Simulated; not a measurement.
## Li2O (111) on Mg(0001): work function and capacitance

Aim: how a film of Li2O (111) changes the work function of Mg(0001), and how thick it looks to a field.

Main program and level: unnamed code; plane-wave DFT, PBE-D3(BJ), built-in PAW.

**1. Starting point**

The cell holds 4 atoms: 4 Mg. Cell: a = 3.267 Å, b = 3.267 Å, c = 25.711 Å, α = 90.0°, β = 90.0°, γ = 120.0°. Vacuum lies along c.

**2. The bare metal**

The metal alone, strained to the film's lattice, gives the work function from which the change is counted. The dipole correction removes the false field that a one-sided slab makes across the periodic vacuum, so each face gets a flat vacuum level of its own.

Contents of input.yaml:

```yaml
crystal:
  lattice:
    - [3.26683333, 0.0, 0.0]
    - [-1.63341666, 2.82916065, 0.0]
    - [0.0, 0.0, 25.7105393877]
  atoms:
    - { symbol: Mg, position: [0.33333333, 0.66666667, 0.3500509991] }
    - { symbol: Mg, position: [0.0, 0.0, 0.4500169997] }
    - { symbol: Mg, position: [0.33333333, 0.66666667, 0.5499830003] }
    - { symbol: Mg, position: [0.0, 0.0, 0.6499490009] }
kpoints:
  mp_grid: { grid: [12, 12, 1] }
hamiltonian:
  xc: pbe
  dispersion: d3bj
scf:
  occupations: { method: fermi_dirac, width: 0.1 }
  convergence: { dr2_threshold: 1.0e-09 }
efield:
  axis: 3
  dipole_correction: true
  ramp_position: 0.97
  ramp_width: 0.06
relax:
  f_tol: 0.005
  max_steps: 90
  constraints: [{ sites: [0, 1] }]
output:
  write_potential: true
  write_density: true
  volumetric_format: npy
```

Started as:

```sh
$ dft run input.yaml --threads 4 --pin off --max-ram 8192MiB --backend cpu --events-out ev --progress --plain --runs-dir out
```

Numbers of over 12 decimals in the logs are rounded to 6 here.

Output:

```text
Engine: dft, aarch64-unknown-linux-gnu
Pseudopotentials: kind: paw
Pseudopotential: Mg, paw, valence charge 10, recommended cutoff 420 eV (normal), Mg.paw
Functional definition: PBE
  parameter kappa = 0.804
  parameter beta = 0.066725
  exchange = pbe_x(kappa = kappa, mu = beta*pi^2/3)
  correlation = pbe_c(beta = beta)
Crystal: 4 atoms, lattice volume = 237.627 Å³
Basis set: ecut = 420 eV, 4705 PW (Γ), exchange–correlation on 48×48×360 points (8 copies of the dense FFT grid, shifted against one another)
Bands: 24, of which v1, the nominal top of the filled ones, is band 20 counted from 1 (19 counted from 0)
Symmetry: 6 space group operations
k-points: 19 of 144 (time reversal used)
Non-local potential: Mg, projectors of the file, l = 0: 3, l = 1: 2, l = 2: 1
PAW form: soft (Blöchl's): semilocal exchange-correlation on the pseudo side does not see the compensation charge
PAW one-centre angular grid: Mg, 110 points (default); XC on 64 Gauss nodes
Initial density: superposition of atomic densities (neutral atoms: chi_scale 0, normalization atom), corrected by the library's trained network
Initial wavefunctions: pseudopotential atomic-orbital guess
Functional: x = pbe(κ = 0.804, μ = 0.219515), c = pbe(β = 0.066725)
SCF iter   1: F=—  HF=-7695.413047 eV  |F-HF|=—  |Δ(HF+E_count)|=         —  Δρ=7.40e-4  dr2=5.63e-3  ethr=1.77e-3  p=-0.000 e·Å  D=-4.21e-15 V/Å  ΔV_dip=0.00 eV  dr2_dipole=2.24e-9  V_vac-E_F(+/−)=3.78/3.78 eV  ⟨swp⟩=8.3  Hψ=2518  notcnv=0
efield: sawtooth ramp at fractional position 0.9700 (set: `efield.ramp_position`, or a place that a band, a saddle search or an elastic batch's reference lends), width 0.0600; the density the first Hamiltonian is built on has a dipole p = -0.000 e·Å; the dipole correction subtracts the counter field D = -4.21e-15 V/Å, which shifts the + side's vacuum level by +0.00 eV against the − side's; the planar-averaged density in the ramp window peaks in size at 1.4e-5 e/Å³
preconditioner: auto → LDOS  [metal: Δε(μ)=0.019 eV  Ē_g=4.480 eV  σ=0.100 eV  W_gap=0.05  n_scr=16 (ndim 8)  ℏωp=6.8 eV  f_vac=0.534  D(μ)=2.47/eV (n_scr^D=10)  β→1.0]
SCF iter   2: F=—  HF=-7695.413577 eV  |F-HF|=—  |Δ(HF+E_count)|=   5.29e-4  Δρ=2.89e-4  dr2=5.11e-4  ethr=1.41e-5  p=0.000 e·Å  D=1.92e-6 V/Å  ΔV_dip=-0.00 eV  dr2_dipole=2.16e-9  V_vac-E_F(+/−)=3.80/3.80 eV  ⟨swp⟩=2.1  Hψ=710  notcnv=0
SCF iter   3: F=—  HF=-7695.413580 eV  |F-HF|=—  |Δ(HF+E_count)|=   2.94e-6  Δρ=9.93e-5  dr2=5.53e-5  ethr=1.28e-6  p=0.000 e·Å  D=4.02e-7 V/Å  ΔV_dip=-0.00 eV  dr2_dipole=1.86e-11  V_vac-E_F(+/−)=3.78/3.78 eV  ⟨swp⟩=2.1  Hψ=577  notcnv=0
SCF iter   4: F=—  HF=-7695.413576 eV  |F-HF|=—  |Δ(HF+E_count)|=   3.83e-6  Δρ=3.12e-5  dr2=7.58e-6  ethr=1.38e-7  p=0.000 e·Å  D=1.11e-7 V/Å  ΔV_dip=-0.00 eV  dr2_dipole=1.01e-10  V_vac-E_F(+/−)=3.77/3.77 eV  ⟨swp⟩=2.0  Hψ=530  notcnv=0
SCF iter   5: F=—  HF=-7695.413580 eV  |F-HF|=—  |Δ(HF+E_count)|=   3.75e-6  Δρ=8.26e-6  dr2=7.46e-7  ethr=1.89e-8  p=-0.000 e·Å  D=-6.18e-8 V/Å  ΔV_dip=0.00 eV  dr2_dipole=6.42e-13  V_vac-E_F(+/−)=3.77/3.77 eV  ⟨swp⟩=2.1  Hψ=501  notcnv=0
SCF iter   6: F=—  HF=-7695.413560 eV  |F-HF|=—  |Δ(HF+E_count)|=   1.98e-5  Δρ=2.14e-6  dr2=2.94e-8  ethr=1.87e-9  p=-0.000 e·Å  D=-3.16e-8 V/Å  ΔV_dip=0.00 eV  dr2_dipole=1.11e-12  V_vac-E_F(+/−)=3.77/3.77 eV  ⟨swp⟩=2.1  Hψ=551  notcnv=0
SCF iter   7: F=-7695.413560 eV  HF=-7695.413560 eV  |F-HF|=8.21e-10  |Δ(HF+E_count)|=   6.59e-9  Δρ=5.61e-7  dr2=8.43e-10  ethr=2.50e-12  p=-0.000 e·Å  D=-3.10e-9 V/Å  ΔV_dip=0.00 eV  dr2_dipole=4.10e-14  V_vac-E_F(+/−)=3.77/3.77 eV  ⟨swp⟩=6.9  Hψ=3019  notcnv=0
SCF 1 converged in 7 iterations: F = -7695.413560 eV  dr2 = 8.43e-10
  greatest PAW one-centre occupation: 1.000 electrons in one spin orbital (limit 2), on the Mg atom at site 1 (counted from 0), in its partial waves of l = 0
relax step   1: F+E_penalty+E_count = -7695.41355978 eV  Δ(F+E_penalty+E_count) = +0.000e0 eV  max|allowed force component| = 5.775e-2 eV/Å  Δτ_max = 0.0000 Å  (7 SCF iters, accepted)
Initial density: handed on by an earlier stage of this run
Initial wavefunctions: those handed on with the density
iter 1 solved again at ethr=3.13e-5 eV; its pass at ethr=3.10e-3 eV (dr2=1.25e-2 eV) is discarded
SCF iter   1: F=—  HF=-7695.416846 eV  |F-HF|=—  |Δ(HF+E_count)|=         —  Δρ=5.96e-4  dr2=8.62e-3  ethr=3.13e-5  p=-0.000 e·Å  D=-1.41e-8 V/Å  ΔV_dip=0.00 eV  dr2_dipole=5.68e-4  V_vac-E_F(+/−)=3.78/3.78 eV  ⟨swp⟩=2.1  Hψ=1830  notcnv=0
efield: sawtooth ramp at fractional position 0.9700 (set: `efield.ramp_position`, or a place that a band, a saddle search or an elastic batch's reference lends), width 0.0600; the density the first Hamiltonian is built on has a dipole p = -0.000 e·Å; the dipole correction subtracts the counter field D = -1.41e-8 V/Å, which shifts the + side's vacuum level by +0.00 eV against the − side's; the planar-averaged density in the ramp window peaks in size at 1.9e-7 e/Å³
preconditioner: auto → LDOS  [metal: Δε(μ)=0.064 eV  Ē_g=4.485 eV  σ=0.100 eV  W_gap=0.16  n_scr=16 (ndim 8)  ℏωp=6.8 eV  f_vac=0.537  D(μ)=2.48/eV (n_scr^D=10)  β→1.0]
SCF iter   2: F=—  HF=-7695.416468 eV  |F-HF|=—  |Δ(HF+E_count)|=   3.78e-4  Δρ=1.78e-4  dr2=3.81e-4  ethr=2.16e-5  p=0.000 e·Å  D=2.40e-4 V/Å  ΔV_dip=-0.01 eV  dr2_dipole=6.82e-5  V_vac-E_F(+/−)=3.76/3.77 eV  ⟨swp⟩=1.6  Hψ=473  notcnv=0
SCF iter   3: F=—  HF=-7695.416477 eV  |F-HF|=—  |Δ(HF+E_count)|=   9.31e-6  Δρ=5.93e-5  dr2=3.89e-5  ethr=9.52e-7  p=0.000 e·Å  D=7.86e-5 V/Å  ΔV_dip=-0.00 eV  dr2_dipole=3.54e-10  V_vac-E_F(+/−)=3.76/3.77 eV  ⟨swp⟩=2.0  Hψ=536  notcnv=0
SCF iter   4: F=—  HF=-7695.416484 eV  |F-HF|=—  |Δ(HF+E_count)|=   6.51e-6  Δρ=1.08e-5  dr2=6.02e-7  ethr=9.73e-8  p=0.000 e·Å  D=5.09e-5 V/Å  ΔV_dip=-0.00 eV  dr2_dipole=3.13e-9  V_vac-E_F(+/−)=3.77/3.77 eV  ⟨swp⟩=2.0  Hψ=523  notcnv=0
SCF iter   5: F=—  HF=-7695.416465 eV  |F-HF|=—  |Δ(HF+E_count)|=   1.84e-5  Δρ=3.16e-6  dr2=6.74e-8  ethr=1.51e-9  p=-0.000 e·Å  D=-5.04e-6 V/Å  ΔV_dip=0.00 eV  dr2_dipole=9.97e-9  V_vac-E_F(+/−)=3.77/3.77 eV  ⟨swp⟩=2.2  Hψ=764  notcnv=0
SCF iter   6: F=—  HF=-7695.416465 eV  |F-HF|=—  |Δ(HF+E_count)|=   1.90e-8  Δρ=9.39e-7  dr2=3.87e-9  ethr=1.69e-10  p=-0.000 e·Å  D=-2.87e-5 V/Å  ΔV_dip=0.00 eV  dr2_dipole=1.85e-10  V_vac-E_F(+/−)=3.77/3.77 eV  ⟨swp⟩=2.0  Hψ=822  notcnv=0
SCF iter   7: F=-7695.416465 eV  HF=-7695.416465 eV  |F-HF|=8.46e-11  |Δ(HF+E_count)|=  8.20e-10  Δρ=3.40e-7  dr2=3.31e-10  ethr=2.50e-12  p=-0.000 e·Å  D=-3.71e-5 V/Å  ΔV_dip=0.00 eV  dr2_dipole=3.76e-11  V_vac-E_F(+/−)=3.77/3.77 eV  ⟨swp⟩=8.2  Hψ=2551  notcnv=0
SCF 2 converged in 7 iterations: F = -7695.416465 eV  dr2 = 3.31e-10
  greatest PAW one-centre occupation: 1.000 electrons in one spin orbital (limit 2), on the Mg atom at site 2 (counted from 0), in its partial waves of l = 0
relax step   2: F+E_penalty+E_count = -7695.41646535 eV  Δ(F+E_penalty+E_count) = -2.906e-3 eV  max|allowed force component| = 1.516e-2 eV/Å  Δτ_max = 0.0643 Å  (7 SCF iters, accepted)
SCF iter   1: F=—  HF=-7695.416652 eV  |F-HF|=—  |Δ(HF+E_count)|=         —  Δρ=1.75e-4  dr2=8.64e-4  ethr=1.85e-5  p=-0.000 e·Å  D=-3.71e-5 V/Å  ΔV_dip=0.00 eV  dr2_dipole=1.91e-4  V_vac-E_F(+/−)=3.77/3.77 eV  ⟨swp⟩=3.7  Hψ=1049  notcnv=0
efield: sawtooth ramp at fractional position 0.9700 (set: `efield.ramp_position`, or a place that a band, a saddle search or an elastic batch's reference lends), width 0.0600; the density the first Hamiltonian is built on has a dipole p = -0.000 e·Å; the dipole correction subtracts the counter field D = -3.71e-5 V/Å, which shifts the + side's vacuum level by +0.00 eV against the − side's; the planar-averaged density in the ramp window peaks in size at 2.5e-7 e/Å³
preconditioner: auto → LDOS  [metal: Δε(μ)=0.065 eV  Ē_g=4.487 eV  σ=0.100 eV  W_gap=0.16  n_scr=16 (ndim 8)  ℏωp=6.8 eV  f_vac=0.537  D(μ)=2.50/eV (n_scr^D=10)  β→1.0]
SCF iter   2: F=—  HF=-7695.416637 eV  |F-HF|=—  |Δ(HF+E_count)|=   1.52e-5  Δρ=5.56e-5  dr2=1.26e-4  ethr=2.16e-6  p=0.000 e·Å  D=2.59e-4 V/Å  ΔV_dip=-0.01 eV  dr2_dipole=6.38e-5  V_vac-E_F(+/−)=3.76/3.77 eV  ⟨swp⟩=1.5  Hψ=626  notcnv=0
SCF iter   3: F=—  HF=-7695.416635 eV  |F-HF|=—  |Δ(HF+E_count)|=   2.42e-6  Δρ=1.70e-5  dr2=9.34e-6  ethr=3.14e-7  p=0.000 e·Å  D=3.77e-5 V/Å  ΔV_dip=-0.00 eV  dr2_dipole=3.79e-6  V_vac-E_F(+/−)=3.77/3.77 eV  ⟨swp⟩=1.5  Hψ=466  notcnv=0
SCF iter   4: F=—  HF=-7695.416644 eV  |F-HF|=—  |Δ(HF+E_count)|=   9.26e-6  Δρ=5.15e-6  dr2=1.94e-7  ethr=2.34e-8  p=-0.000 e·Å  D=-5.35e-5 V/Å  ΔV_dip=0.00 eV  dr2_dipole=1.84e-8  V_vac-E_F(+/−)=3.77/3.77 eV  ⟨swp⟩=2.0  Hψ=519  notcnv=0
SCF iter   5: F=—  HF=-7695.416626 eV  |F-HF|=—  |Δ(HF+E_count)|=   1.81e-5  Δρ=1.21e-6  dr2=1.10e-8  ethr=4.85e-10  p=-0.000 e·Å  D=-6.38e-5 V/Å  ΔV_dip=0.00 eV  dr2_dipole=9.37e-10  V_vac-E_F(+/−)=3.77/3.77 eV  ⟨swp⟩=2.1  Hψ=823  notcnv=0
SCF iter   6: F=—  HF=-7695.416626 eV  |F-HF|=—  |Δ(HF+E_count)|=   9.02e-9  Δρ=4.09e-7  dr2=1.26e-9  ethr=2.50e-12  p=-0.000 e·Å  D=-7.04e-5 V/Å  ΔV_dip=0.00 eV  dr2_dipole=6.81e-11  V_vac-E_F(+/−)=3.77/3.77 eV  ⟨swp⟩=8.2  Hψ=2551  notcnv=0
SCF iter   7: F=-7695.416626 eV  HF=-7695.416626 eV  |F-HF|=2.36e-11  |Δ(HF+E_count)|=  6.37e-11  Δρ=9.88e-8  dr2=8.20e-11  ethr=2.50e-12  p=-0.000 e·Å  D=-7.35e-5 V/Å  ΔV_dip=0.00 eV  dr2_dipole=6.34e-12  V_vac-E_F(+/−)=3.77/3.77 eV  ⟨swp⟩=6.9  Hψ=2229  notcnv=0
SCF 3 converged in 7 iterations: F = -7695.416626 eV  dr2 = 8.20e-11
relax step   3: F+E_penalty+E_count = -7695.41662589 eV  Δ(F+E_penalty+E_count) = -1.605e-4 eV  max|allowed force component| = 2.433e-3 eV/Å  Δτ_max = 0.0219 Å  (7 SCF iters, accepted)
NSCF: frozen V_eff on 19 k-points
the band table was solved once a step of the walk had ended and its energy, with any forces and stress, was formed, with the checks that follow a solve (2460 applications of the Hamiltonian). They found nothing against the state; the energy, forces and stress were not computed again (output.eigenvalues in the input reference)
WARN: The output density's exchange-correlation potential varies sharply where the density is thin. Do not read a vacuum level from v_tot or v_xc, or from such a field of the output density. On a cell that repeats whose density bears no net charge and no dipole along the vacuum's axis use v_es (v_loc + v_h of the components); under efield.dipole_correction with no amplitude use v_es + v_field, which holds any externa [...]
SCF converged after 7 iterations
Free energy (F): -7695.416626 eV
Harris-Foulkes:  -7695.416626 eV  (|F-HF|=2.36e-11)
Internal energy: -7695.340270 eV  (E = F + TS)
E sigma→0 (E₀):  -7695.378448 eV
Entropy (-TS):   -0.076356 eV (-19.089 meV/atom)
Fermi energy:    -0.061958 eV
Dipole field:    D = -0.000077 V/Å  (p = -0.000101 e·Å, saw-weighted, corrected)
Work function:   Φ+ = 3.7679 eV   Φ− = 3.7660 eV
Levels:          The Fermi level and band energies are counted from a zero that moves with the ramp; work functions are not
--- Per-component energies (eV) ---
  E_band       = -1659.561641
  E_kinetic    = 297.219869
  E_local      = -31884.303898  (includes V_loc(G=0)·N_el)
  E_nonlocal   = 383.135677
  E_hartree    = 14901.687689
  E_xc         = -111.887329
  E_vxc        = -144.251727  (∫ρ·V_xc dr)
  E_paw        = -1170.853557  (= ΣΔE_a)
  E_vpaw       = -114.737919  (= ΣTr[D̂ρ^β])
  E_aug_tail   = -0.000012  (compensation charges beyond the density's cutoff)
  E_efield     = 0.000000  (sawtooth field / dipole correction)
  E_vefield    = -0.000115  (∫n·V_field dr)
  E_ewald      = 9890.525818
  E_disp       = -0.864527  (pairwise vdW)
  E_smearing   = -0.076356  (= −TS)
  E_closure    = 0.000000  (closes the sum)
  Σ components = -7695.416626   (vs F -7695.416626, Δ=0.00e0)
--- Forces (eV/Å), atoms counted from 1 ---
  atom   1  Mg    -0.00000000    -0.00000000     0.02922372
  atom   2  Mg     0.00000000     0.00000000    -0.03047136
  atom   3  Mg     0.00000000    -0.00000000     0.00243270
  atom   4  Mg     0.00000000     0.00000000    -0.00118552
  max |Σ_I F_I| component: 4.54e-7 eV/Å
--- Band table (eV; the first three rows and the last of 19) ---
  k-point 0: bands = [... 16 lower, -6.5693, -5.7294, -4.4152, -2.5746, -0.8546, 1.3989, 2.8649, 3.6659]
  k-point 1: bands = [... 16 lower, -6.4383, -5.5994, -4.2863, -2.4466, -0.7328, 1.5217, 2.9907, 3.7928]
  k-point 2: bands = [... 16 lower, -6.0467, -5.2104, -3.9010, -2.0642, -0.3676, 1.8841, 3.3638, 4.1686]
  k-point 18: bands = [... 16 lower, -0.5413, -0.5351, -0.4688, 0.2075, 0.2172, 0.2866, 1.4786, 1.9470]
--- Relaxed structure (3 steps of the walk, 3 accepted, 0 SCFs on fresh bases) ---
  F+E_penalty+E_count = -7695.41662589 eV   max|allowed force component| = 2.433e-3 eV/Å
  atoms:
    - { symbol: Mg, position: [0.333333, 0.666667, 0.3500509991] }
    - { symbol: Mg, position: [-1.8503717008154225e-17, 2.7755575615628914e-17, 0.450017] }
    - { symbol: Mg, position: [0.333333, 0.666667, 0.547493] }
    - { symbol: Mg, position: [-1.9630524193771997e-17, 2.7192172021957725e-17, 0.646599] }
```

Elapsed: 5.8 s, on 4 threads of Arm Neoverse V1, shared host; peak memory 0.48 GiB; 22 s of CPU time.

Relaxation path:

```tsv
step	energy less that of the first step (eV)	largest force component (eV/Å)
1	0.0000	0.0578
2	-0.0029	0.0152
3	-0.0031	0.0024
```

The run keeps the 6 symmetry operations that it works with, so distortions that break them were not tested.

The atoms that moved most (Å):

```tsv
atom	dx	dy	dz	length
Mg4	0.000	0.000	-0.086	0.086
Mg3	0.000	0.000	-0.064	0.064
```

The relaxed structure:

```xyz
4
Lattice="3.2668 0.0000 0.0000 -1.6334 2.8292 0.0000 0.0000 0.0000 25.7105" Properties=species:S:1:pos:R:3
Mg    0.0000    1.8861    9.0000
Mg    0.0000    0.0000   11.5702
Mg    0.0000    1.8861   14.0763
Mg    0.0000    0.0000   16.6244
```

This step gave:

| Quantity | Value |
| --- | --- |
| energy at zero smearing | -7695.3784 eV |
| work function, upper face | 3.768 eV |
| dipole along the normal | -1.01e-4 e·Å |

Running mean over 2.57 and then 2.667 Å of the planar mean; the ramp of the sawtooth is left out. Electron's electrostatic potential energy less the Fermi level against z:

```tsv
z (Å)	electron's electrostatic potential energy less the Fermi level (eV)
3.0	3.77
3.5	3.76
4.0	3.76
4.5	3.75
5.0	3.71
5.5	3.62
6.0	3.36
6.5	2.71
7.0	1.59
7.5	0.245
8.0	-1.13
8.5	-2.38
9.0	-3.33
9.5	-3.77
10.0	-3.89
10.5	-3.90
11.0	-3.90
11.5	-3.94
12.0	-3.99
12.5	-4.01
13.0	-4.01
13.5	-4.01
14.0	-3.98
14.5	-3.95
15.0	-3.95
15.5	-3.95
16.0	-3.87
16.5	-3.51
17.0	-2.67
17.5	-1.45
18.0	-0.0987
18.5	1.27
19.0	2.47
19.5	3.24
20.0	3.58
20.5	3.70
21.0	3.75
21.5	3.76
22.0	3.77
22.5	3.77
```

The relaxation took 3 steps and lowered the energy by 0.0031 eV; the largest force on the free atoms ends at 0.0024 eV/Å.

The work function of the upper face is 3.77 eV.

[end of part 1 of 6]

[Logs are printed without paths, hosts, clocks, repeated set-up lines and the standing remarks that a program may print on its own settings, such as how far it seeks lower states.]

[Hosts, paths, dates, database ids (printed as entryN), source tags and the programs' standing remarks are cut or masked in the printed files.]

[Maps of the electrostatic potential energy from the program leave out the sawtooth potential of an applied field or a dipole correction, so their vacuum need not be flat; planar profiles and work functions include it.]
